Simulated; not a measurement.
# Ta on Al(111), half in the top layer, both faces: core shifts and d bands, part 3 of 4

How do strain and neighbours shift the levels in Ta on Al(111), half in the top layer, both faces? Spin–orbit coupling is left out of the bands throughout.

DFT, PBEsol, plane-wave PAW, default files, scalar-relativistic.

So far, work function, upper face (eV): step 2 (the clean face) 4.16; step 3 (relaxing the atoms) 4.55.

**4. Bands by layer (continued)**

A(k,E), top over k along the path and E. Zero: Fermi level.

Ten even steps from '_' (0.01 eV⁻¹) to '@' (1.14 eV⁻¹), each cell a mean:
```
++--++++**++****++==++******####::..==**--==**%%**--==++++++
::----++==--::::..::--::..::--==##++====--::....::--::++++--
--====--==++==--::--::..____..--**##==------::::::--++==----
==----====----++++++==------====++%%%%**==----==--++++----==
--::==++==::::::::::::::::::....::::==##@@%%++==++++==------
==++--==--==::::::..________..::::--------++%%##**====++====
++--==--==::::----::::::::::::::::--====----++%%%%##********
%%**++++----++++++##****++++++++++++++**==++++====******%%@@
%%@@**--==**==----------::--========----**==========++######
%%####++++======--::::::::::::::::::::--++++======++++**##%%
++**####++------::--::::::::::..::--======****==========++++
%%%%%%##++--------::--------------::....====--======++++##%%
%%**========::......::::::::::..____..--==--++::====--==**%%
----------::--..____..........____..--::..::--++==++####++==
..--::--::::..--..______..______..--..__::--====++**====--..
__..==..--::....----..______..----..__::--::--++====++--..__
__....::::::--..__..----------::....--::..::==++++==::______
____..--..::..--..____......____..--::..::::::....__________
______..--..--..--..__________..::....::..::..______________
______..::::..::..----..__..::--....--..--..________________
________..::..::::__..------::....--..::....________________
__________..--__::--__________::--__..::____________________
```
Columns: k along the path (Å⁻¹) from 0 to 3.47; rows upwards: E (eV) from -7.7 to 2.97.

A(k,E), middle over k along the path and E. Zero: Fermi level.

Ten even steps from '0' (0.01 eV⁻¹) to '9' (1.84 eV⁻¹), each cell a mean:
```
212232300000000001210100111212
122212200000000001121100021221
221125311000000000111111112111
322244000111111110111112122123
212341000000000000111111113222
121221000000000000010111112321
112340000000000000021011001321
112510000000000000011110011122
235300000000000000013101111232
455211100000000000001222222244
253100000000000001101222111122
341000011111111110001211111223
931000000011000000001121111129
311100000000000000000121122364
120100000000000000000132222540
011010000000000000001023347400
021000100011111000100017762000
002101010000000001000012100000
001110101000000010010120000000
000310010110000100101210000000
000121000001111001001200000000
000011100100000010001100000000
```
Columns: k along the path (Å⁻¹) from 0 to 3.47; rows upwards: E (eV) from -7.7 to 2.97.

Peaks of A(k,E) at the labelled points: for each region the eleven nearest the zero at most, each over 6 % of that point's highest, less those above the energy where the solved bands run out; weight and spread sum the levels within three half widths or 0.3 eV, so near peaks share levels. Peaks of the spectral function, the first 40 of 93 rows:

| point | weight on | E (eV) | A (1/eV) | weight near the peak | rms spread of levels (eV) |
| --- | --- | --- | --- | --- | --- |
| K | total | -2.76 | 3.255 | 3.357 | 0.24 |
| K | total | -2.08 | 2.196 | 2.083 | 0.206 |
| K | total | -1.66 | 3.633 | 2.713 | 0.269 |
| K | total | -1.34 | 2.388 | 2.76 | 0.301 |
| K | total | -0.72 | 3.1 | 1.886 | 0.122 |
| K | total | -0.1 | 2.345 | 1.422 | 0.131 |
| K | total | 0.12 | 2.092 | 1.422 | 0.131 |
| K | total | 0.9 | 1.921 | 1.378 | 0.173 |
| K | total | 1.24 | 2.089 | 1.977 | 0.276 |
| K | total | 1.58 | 1.835 | 1.593 | 0.239 |
| K | total | 2.6 | 2.112 | 1.207 | 0.158 |
| K | top | -2.08 | 0.806 | 0.728 | 0.209 |
| K | top | -1.66 | 1.254 | 0.975 | 0.277 |
| K | top | -1.34 | 0.904 | 0.989 | 0.3 |
| K | top | -0.72 | 1.339 | 0.8 | 0.12 |
| K | top | -0.1 | 0.913 | 0.576 | 0.131 |
| K | top | 0.12 | 0.872 | 0.576 | 0.131 |
| K | top | 0.9 | 0.637 | 0.431 | 0.173 |
| K | top | 1.24 | 0.651 | 0.626 | 0.28 |
| K | top | 1.58 | 0.608 | 0.523 | 0.246 |
| K | top | 1.84 | 0.443 | 0.312 | 0.139 |
| K | top | 2.6 | 0.787 | 0.453 | 0.16 |
| K | middle | -3.18 | 3.098 | 1.767 | 0.125 |
| K | middle | -2.08 | 0.583 | 0.627 | 0.195 |
| K | middle | -1.66 | 1.123 | 0.761 | 0.246 |
| K | middle | -0.94 | 0.596 | 0.42 | 0.233 |
| K | middle | -0.12 | 0.521 | 0.269 | 0.119 |
| K | middle | 0.9 | 0.647 | 0.514 | 0.172 |
| K | middle | 1.24 | 0.785 | 0.724 | 0.269 |
| K | middle | 1.56 | 0.618 | 0.546 | 0.215 |
| K | middle | 2.62 | 0.539 | 0.409 | 0.211 |
| Γ | total | -5.22 | 1.73 | 0.898 | 0.083 |
| Γ | total | -3.88 | 0.572 | 0.24 | 0.06 |
| Γ | total | -3.24 | 0.856 | 0.318 | 0 |
| Γ | total | -2.68 | 1.742 | 0.76 | 0 |
| Γ | total | -2.08 | 0.869 | 0.327 | 0.027 |
| Γ | total | -1.42 | 1.077 | 0.419 | 0 |
| Γ | total | -0.78 | 1.819 | 1.009 | 0.104 |
| Γ | total | -0.28 | 0.791 | 0.539 | 0.157 |
| Γ | total | 1.08 | 2.354 | 1.08 | 0 |

The DOS has structure finer than the step of the table below, so its rows give means over 1 eV, whole bins alone (the curve runs from -12.7 to 2.67 eV). Peaks (eV: height): total -3.0: 9.91, -0.7: 16.0, 1.2: 16.1, 1.9: 11.3; Al 3p -3.0: 5.04, -1.5: 6.02, -0.7: 6.32, 1.2: 6.55; Ta 5d -0.6: 7.62, 1.2: 5.95; Al 3s -4.6: 2.62, -3.0: 1.80, -1.8: 1.85, 1.2: 2.38; Ta 6s -3.4: 0.427, -3.0: 0.471, -2.1: 0.387, -0.4: 0.378.

* holds the states left over by the projection beside any projected weight of its own. DOS against E, zero at the Fermi level; means over each step; values in states/eV/cell:

| E (eV) | total | Al 3p | Ta 5d | Al 3s | Ta 6s | Ta 6p* |
| --- | --- | --- | --- | --- | --- | --- |
| -12 | 0 | 0 | 0 | 0 | 0 | 0 |
| -11 | 0.460 | 0.132 | 0.00116 | 0.303 | 0.0229 | 0.00102 |
| -10 | 1.41 | 0.676 | 0.00740 | 0.661 | 0.0598 | 0.00509 |
| -9 | 2.39 | 1.31 | 0.0228 | 0.913 | 0.134 | 0.0148 |
| -8 | 3.45 | 1.94 | 0.0736 | 1.18 | 0.228 | 0.0269 |
| -7 | 4.01 | 2.27 | 0.169 | 1.29 | 0.249 | 0.0376 |
| -6 | 4.98 | 2.80 | 0.307 | 1.57 | 0.249 | 0.0556 |
| -5 | 6.29 | 3.14 | 0.711 | 2.05 | 0.305 | 0.0826 |
| -4 | 6.65 | 3.35 | 1.14 | 1.75 | 0.308 | 0.0937 |
| -3 | 8.60 | 4.29 | 2.22 | 1.53 | 0.414 | 0.141 |
| -2 | 10.5 | 5.02 | 3.45 | 1.54 | 0.314 | 0.223 |
| -1 | 13.8 | 5.65 | 6.09 | 1.46 | 0.292 | 0.350 |
| 0 | 10.4 | 3.90 | 4.69 | 1.04 | 0.324 | 0.398 |
| 1 | 11.3 | 4.49 | 4.45 | 1.52 | 0.205 | 0.653 |
| 2 | 10.2 | 4.12 | 3.67 | 1.47 | 0.209 | 0.753 |

This run's widths, added to any smearing of the DOS itself: Gaussian 0.45 eV, Lorentzian 0.05 eV plus 0.05 an eV of depth. The intensity by binding energy, zero at the Fermi level; values in % of the maximum within 13 eV:

| binding energy (eV) | 21.2 eV | 100 eV | 150 eV | 1486.7 eV | 8047.8 eV |
| --- | --- | --- | --- | --- | --- |
| -1.0 | 0.941 | 1.12 | 1.30 | 1.01 | 1.02 |
| -0.5 | 2.57 | 2.76 | 2.97 | 2.65 | 2.68 |
| 0.0 | 36.9 | 36.3 | 36.2 | 37.2 | 37.7 |
| 0.5 | 91.8 | 90.5 | 89.2 | 91.4 | 91.8 |
| 1.0 | 91.0 | 93.0 | 95.1 | 91.8 | 91.6 |
| 1.5 | 69.9 | 78.3 | 86.6 | 72.4 | 72.0 |
| 2.0 | 51.8 | 64.3 | 76.2 | 55.5 | 56.1 |
| 2.5 | 37.0 | 50.3 | 62.7 | 40.9 | 42.1 |
| 3.0 | 34.2 | 50.2 | 65.3 | 39.2 | 40.6 |
| 3.5 | 24.9 | 41.3 | 56.9 | 30.4 | 31.8 |
| 4.0 | 18.5 | 36.6 | 54.0 | 24.8 | 25.9 |
| 4.5 | 15.1 | 35.6 | 55.3 | 22.6 | 23.7 |
| 5.0 | 11.8 | 32.0 | 51.4 | 19.1 | 20.2 |
| 5.5 | 7.95 | 25.8 | 43.0 | 14.1 | 15.1 |
| 6.0 | 5.99 | 23.9 | 41.1 | 12.1 | 13.1 |
| 6.5 | 4.90 | 22.3 | 39.0 | 11.0 | 12.2 |
| 7.0 | 3.66 | 18.7 | 33.4 | 8.98 | 10.1 |
| 7.5 | 2.64 | 16.3 | 29.7 | 7.56 | 8.52 |
| 8.0 | 2.04 | 14.5 | 26.8 | 6.65 | 7.69 |
| 8.5 | 1.46 | 11.6 | 21.8 | 5.30 | 6.00 |
| 9.0 | 1.10 | 9.97 | 19.0 | 4.60 | 5.21 |
| 9.5 | 0.848 | 8.27 | 15.9 | 3.95 | 4.49 |
| 10.0 | 0.616 | 6.02 | 11.7 | 3.00 | 3.29 |
| 10.5 | 0.467 | 4.56 | 8.98 | 2.46 | 2.69 |
| 11.0 | 0.286 | 2.48 | 4.87 | 1.40 | 1.55 |
| 11.5 | - | 1.05 | 2.00 | 0.583 | 0.643 |
| 12.0 | - | 0.614 | 1.13 | 0.337 | 0.370 |
| 12.5 | - | 0.436 | 0.787 | 0.241 | 0.263 |

Maxima picked by a test of local sharpness, so broad peaks and shoulders can be missing; peaks within 0.45 eV of a curve's cut are left out. Valence peaks, by row:

```
photon energy (eV)  binding energy (eV)  height (% of the maximum within 13 eV)  main shell  its share (%)
              21.2                 0.75                                     100       Ta 5d          98.14
               100                 2.85                                   51.01       Ta 5d          43.22
               100                 0.75                                     100       Ta 5d          63.13
               150                  4.6                                   55.66       Al 3s          47.26
               150                 2.95                                   65.54       Al 3p          51.19
               150                  0.8                                     100       Al 3p          47.79
              1487                 0.75                                     100       Ta 5d          90.96
              8048                 0.75                                     100       Ta 5d          89.48
```

The planar mean, electrostatic potential oscillates, so the rows of the table below give means over windows of 2.19 Å about each position, cut where the curve ends. Its maxima inside the range that stand out by 2 % of the span (Å: eV): 8.3: -1.58, 10.5: -0.919, 12.8: -0.919, 15.0: -1.58. Its minima: 7.3: -14.0, 9.5: -7.30, 11.7: -7.53, 13.9: -7.30, 16.0: -14.0.

From the Fermi level. The planar mean, electrostatic potential by z; means over each step:

```
z (Å)  planar mean, electrostatic potential (eV)
 1.09                                       4.52
 3.29                                       4.51
 5.48                                       1.75
 7.67                                      -7.72
 9.86                                      -4.76
12.05                                      -4.93
14.24                                      -5.02
16.43                                      -7.50
18.62                                       4.02
20.81                                       4.52
23.00                                       4.52
```

Shapes are the site's partial DOS without matrix elements, which overweights lines from ligand s bands. The intensity by emission energy less the core level's binding energy, zero at the Fermi level; read off at these points; values in % of the unpolarised maximum:

| emission energy less the core level's binding energy (eV) | Ta L-beta5 | Al K-beta | Al K-beta, E along x | Al K-beta, E along y | Al K-beta, E along z | Al L2,3 |
| --- | --- | --- | --- | --- | --- | --- |
| -12.50 | 6.93 | 1.74 | 1.82 | 1.72 | 1.67 | 1.56 |
| -12.00 | 7.67 | 2.29 | 2.39 | 2.26 | 2.22 | 2.37 |
| -11.50 | 8.52 | 3.34 | 3.44 | 3.27 | 3.30 | 4.55 |
| -11.00 | 9.52 | 5.66 | 5.78 | 5.53 | 5.68 | 13.5 |
| -10.50 | 10.7 | 9.62 | 10.2 | 9.80 | 8.87 | 25.4 |
| -10.00 | 12.1 | 14.2 | 15.3 | 14.7 | 12.5 | 28.4 |
| -9.50 | 13.8 | 19.6 | 20.6 | 19.6 | 18.8 | 36.5 |
| -9.00 | 15.7 | 24.6 | 26.2 | 24.6 | 23.0 | 40.2 |
| -8.50 | 18.1 | 29.3 | 31.5 | 29.3 | 27.2 | 42.9 |
| -8.00 | 20.8 | 34.8 | 36.7 | 33.5 | 34.2 | 51.4 |
| -7.50 | 24.1 | 39.1 | 42.2 | 36.9 | 38.3 | 55.0 |
| -7.00 | 28.0 | 43.6 | 47.3 | 40.0 | 43.4 | 59.5 |
| -6.50 | 32.5 | 49.0 | 52.6 | 44.1 | 50.2 | 68.8 |
| -6.00 | 37.8 | 51.8 | 57.5 | 47.1 | 50.8 | 70.8 |
| -5.50 | 43.9 | 54.3 | 62.3 | 51.3 | 49.2 | 71.4 |
| -5.00 | 50.7 | 58.7 | 67.0 | 56.9 | 52.1 | 90.8 |
| -4.50 | 58.3 | 62.2 | 71.2 | 61.8 | 53.5 | 96.3 |
| -4.00 | 66.5 | 66.2 | 74.9 | 68.8 | 54.8 | 81.8 |
| -3.50 | 75.0 | 72.3 | 76.8 | 75.4 | 64.6 | 71.6 |
| -3.00 | 83.5 | 80.8 | 78.8 | 79.8 | 83.6 | 75.0 |
| -2.50 | 91.1 | 82.3 | 72.1 | 80.5 | 94.3 | 59.1 |
| -2.00 | 97.0 | 92.7 | 78.7 | 97.6 | 102 | 74.6 |
| -1.50 | 99.9 | 99.9 | 83.1 | 109 | 108 | 76.5 |
| -1.42 | 100.0 | 99.6 | 83.3 | 110 | 106 | 73.9 |
| -1.00 | 98.7 | 99.7 | 84.2 | 120 | 94.5 | 71.4 |
| -0.92 | 98.0 | 100.0 | 84.4 | 123 | 92.2 | 73.0 |
| -0.72 | 96.0 | 97.6 | 83.0 | 125 | 84.0 | 66.9 |
| -0.50 | 92.9 | 87.2 | 76.4 | 113 | 70.8 | 54.1 |
| 0.00 | 83.5 | 42.9 | 38.1 | 50.5 | 34.2 | 27.3 |
| 0.50 | 72.0 | 12.5 | 11.0 | 14.4 | 10.6 | 1.26 |
| 1.00 | 60.4 | 6.27 | 5.63 | 7.20 | 5.63 | 0.868 |

Shapes are the site's partial DOS without matrix elements, which overweights lines from ligand s bands. Emission peaks, by row:

| line | energy (eV) | height (%) |
| --- | --- | --- |
| Ta L-beta5 | -1.4 | 100 |
| Al K-beta | -1.55 | 99.97 |
| Al K-beta | -0.9 | 100 |
| Al K-beta, E along x | -3.15 | 79.92 |
| Al K-beta, E along x | -0.9 | 84.46 |
| Al K-beta, E along y | -3 | 79.86 |
| Al K-beta, E along y | -0.75 | 125.5 |
| Al K-beta, E along z | -6.2 | 51.56 |
| Al K-beta, E along z | -4.6 | 53.65 |
| Al K-beta, E along z | -1.6 | 108.6 |
| Al L2,3 | -7.6 | 55.41 |
| Al L2,3 | -6.2 | 71.73 |
| Al L2,3 | -4.65 | 100 |
| Al L2,3 | -3.1 | 75.87 |
| Al L2,3 | -1.75 | 80.54 |
| Al L2,3 | -0.9 | 73.35 |

Recipe: projected DOS times atomic cross section and asymmetry factor (unpolarised light, 60° from the beam), occupied states only, Fermi edge at 300 K, a Lorentzian width of 0.05 eV growing by 0.05 eV per eV of binding energy, and a resolution of 0.45 eV. Each atom is damped by exp[−depth/(λ cos θ)], θ = 45° from the normal, λ from the universal curve. The files freeze Ta 4f, so the spectra stop above those lines. Curves are cut 10 eV under the photon energy, above any shell that the free atom's threshold puts out of reach, or at the lower edge of the window: 11.2 eV at 21.2 eV, 12.8 eV at 100 eV, 12.8 eV at 150 eV, 12.8 eV at 1486.7 eV and 12.8 eV at 8047.8 eV. A star in tables and legends marks shells that hold the states left over by the projection (1.3 % of the filled ones), a stand-in for orbitals that the files don't project on. Matrix elements of the solid and inelastic losses aren't modelled, nor non-dipole terms, which matter above 3 keV.

How the area divides among the shells (%):

| shell | 21.2 eV | 100 eV | 150 eV | 1486.7 eV | 8047.8 eV |
| --- | --- | --- | --- | --- | --- |
| Al 3s | 2.3 | 22.4 | 34.1 | 18.2 | 17.6 |
| Al 3p | 2.0 | 35.8 | 47.6 | 4.3 | 0.8 |
| Ta 6s | 0.1 | 1.0 | 1.7 | 2.3 | 8.8 |
| Ta 5d | 95.2 | 40.7 | 16.5 | 74.8 | 71.6 |

Regions along c: top from 13.3 to 20.4 Å, middle from 10.0 to 13.3 Å.

States with weight above 0.08 nearest the zero at K of the zone, within the window kept, -8.0 to 3.0 eV (levels that the program groups as degenerate share a row):

```csv
E (eV),"weight, total","weight, top","weight, middle"
-1.64,0.80,0.27,0.26
-1.32,0.63,0.25,0.13
-0.94,0.72,0.27,0.19
-0.74,0.61,0.27,0.07
-0.65,0.56,0.27,0.03
-0.12,0.77,0.29,0.19
0.14,0.65,0.28,0.08
0.89,0.67,0.22,0.23
1.24,0.70,0.21,0.28
1.58,0.60,0.19,0.21
```

States with weight above 0.08 nearest the zero at Γ of the zone, within the window kept, -8.0 to 3.0 eV (levels that the program groups as degenerate share a row):

```csv
E (eV),"weight, total","weight, top","weight, middle"
-2.10,0.25,0.12,0.01
-2.04,0.08,0.04,0.00
-1.43,0.42,0.20,0.03
-0.79,0.70,0.33,0.05
-0.56,0.15,0.08,0.00
-0.56,0.16,0.08,0.00
-0.25,0.23,0.11,0.01
1.08,0.44,0.20,0.02
1.08,0.64,0.21,0.23
2.56,0.27,0.13,0.01
```

States with weight above 0.08 nearest the zero at M of the zone, within the window kept, -8.0 to 3.0 eV (levels that the program groups as degenerate share a row):

| E (eV) | weight, total | weight, top | weight, middle |
| --- | --- | --- | --- |
| -1.07 | 0.50 | 0.22 | 0.06 |
| -0.78 | 0.50 | 0.22 | 0.07 |
| -0.17 | 0.50 | 0.22 | 0.06 |
| 0.01 | 0.50 | 0.23 | 0.03 |
| 0.03 | 0.50 | 0.24 | 0.02 |
| 0.16 | 0.50 | 0.22 | 0.06 |
| 0.49 | 0.50 | 0.20 | 0.09 |
| 1.02 | 0.50 | 0.17 | 0.15 |
| 1.13 | 0.50 | 0.19 | 0.13 |
| 1.56 | 0.50 | 0.16 | 0.17 |

The largest force component on a free atom is 0.029 eV/Å, so the atoms are at rest for these settings too. At the Fermi level the DOS is 9.14 states/eV a cell, and on the broadened curves Ta 5d holds 46 % of the total there.

Run time: 1.8 min on 4 threads of Arm Neoverse V1, shared host (SCF, states at listed k-points, fields at the nuclei and DOS, PBEsol, TaAl4, 20 atoms, k-mesh 12×12×1, cutoff 420 eV).

(Continued in part 4 of 4.)

[Logs are printed without paths, hosts, clocks, repeated set-up lines and the standing remarks that a program may print on its own settings, such as how far it seeks lower states.]

[Hosts, paths, dates, database ids (printed as entryN), source tags and the programs' standing remarks are cut or masked in the printed files.]

[Maps of the electrostatic potential energy from the program leave out the sawtooth potential of an applied field or a dipole correction, so their vacuum need not be flat; work functions include it.]
